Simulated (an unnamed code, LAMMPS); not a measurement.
# A ladder of settings on amorphous poly(propylene oxide) (as short chains C35O12H72) at 440 K (238 atoms), part 2 of 3

One fixed geometry of amorphous poly(propylene oxide) (as short chains C35O12H72) at 440 K (238 atoms) is solved on a ladder of settings. A setting counts as converged where the r.m.s. difference of forces stays under 1 % of the r.m.s. force.

unnamed code; Kohn-Sham DFT, PBE+D4, PAW (set soft_2), plane waves.

The cell: 70 C, 24 O and 144 H. The network of contacts between molecules at the start is that of the classical potential that made the cell. The density was typed from a rule of thumb and may lie off the real one at this temperature. Only the Γ point is sampled in the main run, in a cell whose shortest periodic width is 14 Å.

So far. Step 4 (Support functions medium): Forces differ from the reference by 5.7 meV/Å r.m.s., 0.55 % of their size, within a tolerance of 1 %; the energy by -3.9 meV/atom and the pressure by -0.029 GPa. It took 5.8 min and 13 cycles; the reference's time can't be set against it, since the two runs asked for unlike analyses.

## (5) Functional r2SCAN+D4 (500 eV)

The meta-GGA r2SCAN uses the kinetic energy density as well as the density and its gradient. Besides, the parameters of the dispersion term change with the functional and the cutoff goes from 420 to 500 eV.

This step: Kohn-Sham DFT, r2SCAN+D4, PAW (set soft_2), plane waves (unnamed code).

input.yaml reads:

```yaml
crystal:
  lattice:
    - [13.68279, 0.0, 0.0]
    - [0.0, 13.68279, 0.0]
    - [0.0, 0.0, 13.68279]
  atoms:
    [... the 238 atom lines of step 3 ...]
kpoints:
  mp_grid: { grid: [1, 1, 1] }
hamiltonian:
  xc: r2scan
  dispersion: d4
scf:
  occupations: { method: fixed }
output:
  forces: true
  stress: true
  populations: true
  dos:
    method: { smearing: { sigma: 0.1 } }
    de: 0.1
    projected: { site_lists: { C: [C], H: [H], O: [O] } }
  eigenvalues: true
```

Run with:

```bash
$ dft run input.yaml --threads 4 --pin off --max-ram 8192MiB --backend cpu --events-out ev --progress --plain --runs-dir out
```

Numbers of over 12 decimals in the logs are rounded to 6 here.

What it wrote:

```text
[...]
Crystal: 238 atoms, lattice volume = 2561.675 Å³
Basis set: ecut = 500 eV, 65117 PW (Γ), exchange–correlation on 400×400×400 points (64 copies of the dense FFT grid, shifted against one another)
Bands: 522, of which v1, the nominal top of the filled ones, is band 284 counted from 1 (283 counted from 0)
Symmetry: 1 space group operations
[...]
k-points: 1
[...]
SCF iter   1: F=—  HF=-33556.522852 eV  |F-HF|=—  |Δ(HF+E_count)|=         —  Δρ=7.25e-3  dr2=1.30e0  dr2_τ=1.71e1  ethr=1.77e-3  ⟨swp⟩=4.0  Hψ=1800  notcnv=0  defer=236
[...]
SCF iter  10: F=—  HF=-33553.784200 eV  |F-HF|=—  |Δ(HF+E_count)|=   1.15e-6  Δρ=2.25e-6  dr2=1.16e-7  dr2_τ=1.56e-8  ethr=1.76e-11  ⟨swp⟩=17.0  Hψ=3865  notcnv=0
SCF iter  11: F=-33553.784200 eV  HF=-33553.784200 eV  |F-HF|=3.31e-8  |Δ(HF+E_count)|=   1.06e-7  Δρ=4.58e-7  dr2=7.42e-9  dr2_τ=6.14e-10  ethr=1.76e-11  ⟨swp⟩=5.0  Hψ=1839  notcnv=0
SCF 1 converged in 11 iterations: F = -33553.784200 eV  dr2 = 7.42e-9
[...]
SCF converged after 11 iterations
Free energy (F): -33553.784200 eV
[...]
Internal energy: -33553.784200 eV  (E = F + TS)
E sigma→0 (E₀):  -33553.784200 eV
Fermi energy:    -1.353086 eV
[...]
Σ components = -33553.784200   (vs F -33553.784200, Δ=0.00e0)
--- Forces (eV/Å), atoms counted from 1 ---
  atom   1  C     -0.48192516     1.10031722    -2.80283955
  atom   2  O      0.39549248     0.43798429    -0.01981166
  atom   3  C     -2.61818396    -0.45945889     0.87778125
  atom   4  C     -2.00660987     0.25156993     1.69429216
[...]
atom 238  H      0.00859700     1.20649868    -0.99335723
  max |Σ_I F_I| component: 8.05e-5 eV/Å
--- Stress (GPa, compression-positive) ---
       -1.078366       0.411035       0.769558
        0.411035      -0.541599      -0.145179
        0.769558      -0.145179       0.316661
  P = ⅓ Tr σ = -0.4344 GPa (-4.344 kbar)
--- Band table (eV) ---
[...]
--- Löwdin populations: 238 sites ---
  site symbol       q [e]
     0      C      4.2126
     1      O      6.3722
     2      C      4.0570
[...]
237      H      0.7988
  spilling = 0.013366 (of n_electrons = 568.000000)
```

Run time: 2.8 min. Hardware: 4 threads of Arm Neoverse V1, shared host; peak memory 7 GiB; 11 min of CPU time.

Forces differ from the reference by 127 meV/Å r.m.s., 12 % of their size; the pressure by -1.5 GPa and the gap by +0.64 eV. It took 2.8 min and 11 cycles; the reference's time can't be set against it, since the two runs asked for unlike analyses.

## (6) Support functions low

The cell is solved in localised support functions.

This step: Kohn-Sham DFT, PBE+D4, PAW (set soft_2), localised support functions (low) (unnamed code).

input.yaml, the sections that differ from step 5:

```yaml
hamiltonian:
  xc: pbe
  dispersion: d4
scf:
  occupations: { method: fixed }
  eigensolver: { kind: { support_functions: { accuracy: low } } }
  max_iter: 150
output:
  forces: true
  stress: true
  populations: true
  dos:
    method: { smearing: { sigma: 0.08 } }
    de: 0.1
    projected: { site_lists: { C: [C], H: [H], O: [O] } }
  eigenvalues: true
# crystal, kpoints: as in step 5
```

What it wrote:

```text
[...]
Crystal: 238 atoms, lattice volume = 2561.675 Å³
Basis set: ecut = 420 eV, 50061 PW (Γ), exchange–correlation on 240×240×240 points (8 copies of the dense FFT grid, shifted against one another)
Bands: 341, of which v1, the nominal top of the filled ones, is band 284 counted from 1 (283 counted from 0)
Symmetry: 1 space group operations
k-points: 1
[...]
SCF iter   1: F=—  HF=-33561.211172 eV  |F-HF|=—  |Δ(HF+E_count)|=         —  Δρ=1.17e-1  dr2=3.53e2  ethr=1.00e-1
[...]
SCF iter  10: F=—  HF=-33474.119973 eV  |F-HF|=—  |Δ(HF+E_count)|=   3.68e-3  Δρ=5.42e-5  dr2=1.34e-4  ethr=1.22e-7  κ⁻¹=1.5e-5(r=7)
SCF iter  11: F=-33474.122524 eV  HF=-33474.122546 eV  |F-HF|=2.16e-5  |Δ(HF+E_count)|=   2.57e-3  Δρ=2.99e-5  dr2=3.85e-5  ethr=2.36e-8
SCF 1 converged in 11 iterations: F = -33474.147056 eV  dr2 = 3.85e-5
[...]
SCF converged after 11 iterations
[...]
Free energy (F): -33474.147056 eV
[...]
Internal energy: -33474.147056 eV  (E = F + TS)
E sigma→0 (E₀):  -33474.147056 eV
Fermi energy:    -0.995019 eV
[...]
Σ components = -33474.147056   (vs F -33474.147056, Δ=0.00e0)
--- Forces (eV/Å), atoms counted from 1 ---
  atom   1  C     -0.44695228     1.10064919    -2.75759883
  atom   2  O      0.52511477     0.59177628     0.10101494
  atom   3  C     -2.61012120    -0.39412323     0.81150211
  atom   4  C     -2.00452133     0.24563634     1.66545611
[...]
atom 238  H     -0.12168245     1.40349514    -0.99614259
  max |Σ_I F_I| component: 7.32e-3 eV/Å
--- Stress (GPa, compression-positive) ---
        0.494565       0.402024       0.723468
        0.402023       0.906005      -0.116638
        0.723468      -0.116638       1.781171
  P = ⅓ Tr σ = 1.0606 GPa (10.606 kbar)
--- Band table (eV) ---
[...]
--- Löwdin populations: 238 sites ---
  site symbol       q [e]
     0      C      4.2289
     1      O      6.3515
     2      C      4.0730
[...]
237      H      0.7976
  spilling = 0.013130 (of n_electrons = 568.000000)
[...]
```

Wall time 4.8 min (4 threads); peak memory 6.5 GiB.

Keys that differ from the reference: support_functions.accuracy = "low" and scf.max_iter = 150.

Forces differ from the reference by 5.8 meV/Å r.m.s., 0.56 % of their size, within a tolerance of 1 %; the energy by -3.9 meV/atom and the pressure by -0.027 GPa. It took 4.8 min and 11 cycles; the reference's time can't be set against it, since the two runs asked for unlike analyses.

## (7) K-mesh 2×2×2

A denser mesh tests the sampling of the Brillouin zone.

This step: Kohn-Sham DFT, PBE+D4, PAW (set soft_2), plane waves (unnamed code).

input.yaml, the sections that differ from step 6:

```yaml
kpoints:
  mp_grid: { grid: [2, 2, 2] }
scf:
  occupations: { method: fixed }
output:
  forces: true
  stress: true
  populations: intrinsic
  dos:
    method: { smearing: { sigma: 0.15 } }
    de: 0.1
    projected: { site_lists: { C: [C], H: [H], O: [O] } }
  eigenvalues: true
# crystal, hamiltonian: as in step 6
```

What it wrote:

```text
projector tables: rebuilt, as memory chose (as under --projector-tables rebuilt)
[...]
Crystal: 238 atoms, lattice volume = 2561.675 Å³
Basis set: ecut = 420 eV, 50061 PW (Γ), exchange–correlation on 192×192×192 points (8 copies of the dense FFT grid, shifted against one another)
Bands: 522, of which v1, the nominal top of the filled ones, is band 284 counted from 1 (283 counted from 0)
Symmetry: 1 space group operations
[...]
k-points: 8
[...]
SCF iter   1: F=—  HF=-33473.236715 eV  |F-HF|=—  |Δ(HF+E_count)|=         —  Δρ=4.95e-3  dr2=7.81e-1  ethr=1.77e-3  ⟨swp⟩=4.1  Hψ=14334  notcnv=0  defer=1871
[...]
SCF iter   9: F=—  HF=-33473.227565 eV  |F-HF|=—  |Δ(HF+E_count)|=   7.13e-7  Δρ=2.59e-6  dr2=1.98e-7  ethr=2.38e-10  ⟨swp⟩=2.0  Hψ=4549  notcnv=0  defer=1877
SCF iter  10: F=-33473.227565 eV  HF=-33473.227565 eV  |F-HF|=5.22e-8  |Δ(HF+E_count)|=   7.84e-8  Δρ=1.68e-6  dr2=6.34e-8  ethr=1.76e-11  ⟨swp⟩=16.8  Hψ=30513  notcnv=0
SCF 1 converged in 10 iterations: F = -33473.227565 eV  dr2 = 6.34e-8
[...]
SCF converged after 10 iterations
Free energy (F): -33473.227565 eV
[...]
Internal energy: -33473.227565 eV  (E = F + TS)
E sigma→0 (E₀):  -33473.227565 eV
Fermi energy:    -0.992157 eV
[...]
Σ components = -33473.227565   (vs F -33473.227565, Δ=0.00e0)
--- Forces (eV/Å), atoms counted from 1 ---
  atom   1  C     -0.43993543     1.10228575    -2.76079388
  atom   2  O      0.52530084     0.59259146     0.10172593
  atom   3  C     -2.61819678    -0.38788344     0.80758172
  atom   4  C     -2.00960552     0.24969264     1.67443372
[...]
atom 238  H     -0.12812541     1.41380364    -0.99748921
  max |Σ_I F_I| component: 4.41e-4 eV/Å
--- Stress (GPa, compression-positive) ---
        0.524412       0.405808       0.716540
        0.405808       0.929807      -0.116863
        0.716540      -0.116863       1.809165
  P = ⅓ Tr σ = 1.0878 GPa (10.878 kbar)
--- Band table (eV; the first three rows and the last of 8) ---
[...]
--- intrinsic populations: 238 sites ---
  site symbol       q [e]
     0      C      4.3048
     1      O      6.4056
     2      C      4.1395
[...]
237      H      0.8152
  spilling = 0.000000 (of n_electrons = 568.000000)
```

It took 15 min on 4 threads; peak memory 6.9 GiB.

The program notes that it cut back its work space to fit the memory limit.

Forces differ from the reference by 0.28 meV/Å r.m.s., 0.027 % of their size, well within a tolerance of 1 %. It took 15 min and 10 cycles; the reference's time can't be set against it, since the two runs asked for unlike analyses.

## (8) Cutoff 250 eV

A lower cutoff means fewer plane waves; the question is what that does to the forces. It goes from 420 to 250 eV.

input.yaml, the sections that differ from step 7:

```yaml
kpoints:
  mp_grid: { grid: [1, 1, 1] }
output:
  forces: true
  stress: true
  populations: true
  dos:
    method: { smearing: { sigma: 0.08 } }
    de: 0.1
    projected: { site_lists: { C: [C], H: [H], O: [O] } }
  eigenvalues: true
basis:
  ecutwfc: "250 eV"
# crystal, hamiltonian, scf: as in step 7
```

What it wrote:

```text
Warning: basis.ecutwfc = 250 eV is below the records' recommended 420 eV, and the density's cutoff is lower with it unless basis.ecutrho_ratio is high enough to keep the records' density cutoff: compare with a run at a higher cutoff
[...]
Crystal: 238 atoms, lattice volume = 2561.675 Å³
Basis set: ecut = 250 eV, 22983 PW (Γ), exchange–correlation on 144×144×144 points (8 copies of the dense FFT grid, shifted against one another)
Bands: 522, of which v1, the nominal top of the filled ones, is band 284 counted from 1 (283 counted from 0)
Symmetry: 1 space group operations
[...]
k-points: 1
[...]
SCF iter   1: F=—  HF=-33381.942146 eV  |F-HF|=—  |Δ(HF+E_count)|=         —  Δρ=2.61e-2  dr2=5.16e0  ethr=1.77e-3  ⟨swp⟩=4.0  Hψ=1776  notcnv=0  defer=233
[...]
SCF iter  11: F=-33381.521427 eV  HF=-33381.521427 eV  |F-HF|=1.11e-9  |Δ(HF+E_count)|=   1.47e-8  Δρ=6.79e-7  dr2=1.48e-8  ethr=1.76e-11  ⟨swp⟩=5.0  Hψ=1691  notcnv=0
SCF 1 converged in 11 iterations: F = -33381.521427 eV  dr2 = 1.48e-8
[...]
SCF converged after 11 iterations
Free energy (F): -33381.521427 eV
[...]
Internal energy: -33381.521427 eV  (E = F + TS)
E sigma→0 (E₀):  -33381.521427 eV
Fermi energy:    -0.947014 eV
[...]
--- Forces (eV/Å), atoms counted from 1 ---
  atom   1  C     -1.16399271     0.85117995    -2.40652293
  atom   2  O      1.09326532     1.42667990     0.58813527
  atom   3  C     -2.05659841    -0.93930015     0.51996637
  atom   4  C     -1.41318015     0.32760799     1.41737318
  atom   5  C     -1.36526776     0.11137602     0.57280675
  atom   6  O      0.17273756    -0.30082283    -0.49693769
  atom   7  C      2.60627839     0.34096830     1.36571432
  atom   8  C     -1.45671572     0.05219024     1.75971429
  atom   9  C     -0.31693711     0.78099616    -0.63163162
  atom  10  O     -0.79703690    -1.06181882    -1.23891391
  atom  11  C      0.58168631    -0.47715531     0.67832855
  atom  12  C     -0.87790138     0.45118860    -0.16546027
  atom  13  C      0.53102984    -0.58570644    -0.14458080
  atom  14  O      1.58029714     0.98869833    -0.22197227
[...]
atom 237  H      0.58129326     0.67388819    -0.13878205
  atom 238  H     -0.18413385     1.46517348    -0.97170238
  max |Σ_I F_I| component: 1.08e-4 eV/Å
--- Stress (GPa, compression-positive) ---
        3.352738       0.256314       0.952379
        0.256314       3.685121       0.016607
        0.952379       0.016607       4.505082
  P = ⅓ Tr σ = 3.8476 GPa (38.476 kbar)
--- Band table (eV) ---
[...]
--- Löwdin populations: 238 sites ---
  site symbol       q [e]
     0      C      4.2237
     1      O      6.3702
     2      C      4.0669
[...]
237      H      0.7977
  spilling = 0.012889 (of n_electrons = 568.000000)
```

Run time: 45 s. Hardware: 4 threads; peak memory 1.9 GiB; 2.9 min of CPU time.

The program notes that the cutoff lies under the one recommended for these potentials.

Forces differ from the reference by 301 meV/Å r.m.s., 29 % of their size, far over a tolerance of 1 %; the energy by +385 meV/atom, the pressure by +2.8 GPa and the gap by -0.041 eV. The setting is coarser than the default on purpose.

## (9) Cutoff 200 eV

The basis is cut, and this run measures the price in accuracy. It goes from 420 to 200 eV.

input.yaml, the sections that differ from step 8:

```yaml
output:
  forces: true
  stress: true
  populations: intrinsic
  dos:
    method: { smearing: { sigma: 0.1 } }
    de: 0.1
    projected: { site_lists: { C: [C], H: [H], O: [O] } }
  eigenvalues: true
basis:
  ecutwfc: "200 eV"
# crystal, kpoints, hamiltonian, scf: as in step 8
```

What it wrote:

```text
[...]
Crystal: 238 atoms, lattice volume = 2561.675 Å³
Basis set: ecut = 200 eV, 16375 PW (Γ), exchange–correlation on 128×128×128 points (8 copies of the dense FFT grid, shifted against one another)
Bands: 522, of which v1, the nominal top of the filled ones, is band 284 counted from 1 (283 counted from 0)
Symmetry: 1 space group operations
[...]
k-points: 1
[...]
SCF iter   1: F=—  HF=-33178.841071 eV  |F-HF|=—  |Δ(HF+E_count)|=         —  Δρ=6.74e-2  dr2=4.53e1  ethr=1.77e-3  ⟨swp⟩=4.0  Hψ=1752  notcnv=0  defer=233
[...]
SCF iter  11: F=-33165.115129 eV  HF=-33165.115129 eV  |F-HF|=6.55e-10  |Δ(HF+E_count)|=   3.24e-8  Δρ=8.20e-7  dr2=2.48e-8  ethr=1.76e-11  ⟨swp⟩=18.0  Hψ=3528  notcnv=0
SCF 1 converged in 11 iterations: F = -33165.115129 eV  dr2 = 2.48e-8
[...]
SCF converged after 11 iterations
Free energy (F): -33165.115129 eV
[...]
Internal energy: -33165.115129 eV  (E = F + TS)
E sigma→0 (E₀):  -33165.115129 eV
Fermi energy:    -0.872295 eV
[...]
--- Forces (eV/Å), atoms counted from 1 ---
  atom   1  C     -2.03972117     0.55710311    -2.06975095
  atom   2  O      1.58787656     2.26336167     0.99346363
  atom   3  C     -1.39330923    -1.87818735     0.55538279
  atom   4  C     -0.20726465     0.25588360     0.79057102
  atom   5  C     -1.65614726     1.00844077     0.36091035
  atom   6  O     -1.06346047     0.25962279    -0.16190845
  atom   7  C      3.62757433    -0.66097632     0.94320488
  atom   8  C     -1.66778506     0.40405623     2.63704058
  atom   9  C     -0.75929342     0.89669762    -1.23707794
  atom  10  O     -1.44794493    -1.28518210    -1.92254707
  atom  11  C      1.52007360     0.11226833     1.29723010
  atom  12  C     -1.57376366    -0.00846896     0.26716184
  atom  13  C      0.31452377    -0.97426721    -1.04546307
  atom  14  O      2.24085582     1.77765963    -0.05878827
[...]
atom 237  H      0.58211509     0.71768373    -0.07321933
  atom 238  H     -0.08807784     1.34930323    -1.00187159
  max |Σ_I F_I| component: 4.01e-4 eV/Å
--- Stress (GPa, compression-positive) ---
        4.646624      -0.046802       1.390537
       -0.046802       5.228474      -0.005124
        1.390537      -0.005124       5.784025
  P = ⅓ Tr σ = 5.2197 GPa (52.197 kbar)
--- Band table (eV) ---
[...]
--- intrinsic populations: 238 sites ---
  site symbol       q [e]
     0      C      4.2830
     1      O      6.4410
     2      C      4.1195
[...]
237      H      0.8171
  spilling = -0.000000 (of n_electrons = 568.000000)
```

Run time: 36 s. Hardware: 4 threads; peak memory 1.4 GiB.

Forces differ from the reference by 660 meV/Å r.m.s., 63 % of their size, far over a tolerance of 1 %; the energy by +1295 meV/atom, the pressure by +4.1 GPa and the gap by -0.087 eV. The setting is coarser than the default on purpose.

## (10) Cost against change

Each row is set against the plane-wave reference (Kohn-Sham DFT, PBE+D4, PAW (set soft_2), plane waves; r.m.s. force component 1.05 eV/Å). Energies are set beside the reference only for runs with its functional, potentials and electron count. The program adds a Pulay correction for the finite basis to its stress, so pressure follows the cutoff otherwise than in a code without one. Times are for 4 threads of Arm Neoverse V1, shared host. The reference's time includes ELF and grids, which some other runs skip.

```csv
run,"Δ force, r.m.s. (meV/Å)",share of r.m.s. force (%),Δ energy (meV/atom),Δ pressure (GPa),Δ gap (eV),cycles,time,host memory (GiB)
reference,-,-,-,-,-,10,78 s,3.6
support functions medium,5.73,0.547,-3.89,-0.0285,1.0e-4,13,5.8 min,6.7
functional r2SCAN+D4 (500 eV),127,12.1,-,-1.52,0.636,11,2.8 min,7.0
support functions low,5.84,0.557,-3.89,-0.0273,-4.0e-4,11,4.8 min,6.5
k-mesh 2×2×2,0.282,0.027,-0.0256,-1.0e-4,-0.0026,10,15 min,6.9
cutoff 250 eV,301,28.8,385,2.76,-0.041,11,45 s,1.9
cutoff 200 eV,660,63.1,1295,4.13,-0.0866,11,36 s,1.4
```

[end of part 2 of 3]

[Logs are printed without paths, hosts, clocks, repeated set-up lines and the standing remarks that a program may print on its own settings, such as how far it seeks lower states.]

[Hosts, paths, dates, database ids (printed as entryN), source tags and the programs' standing remarks are cut or masked in the printed files.]
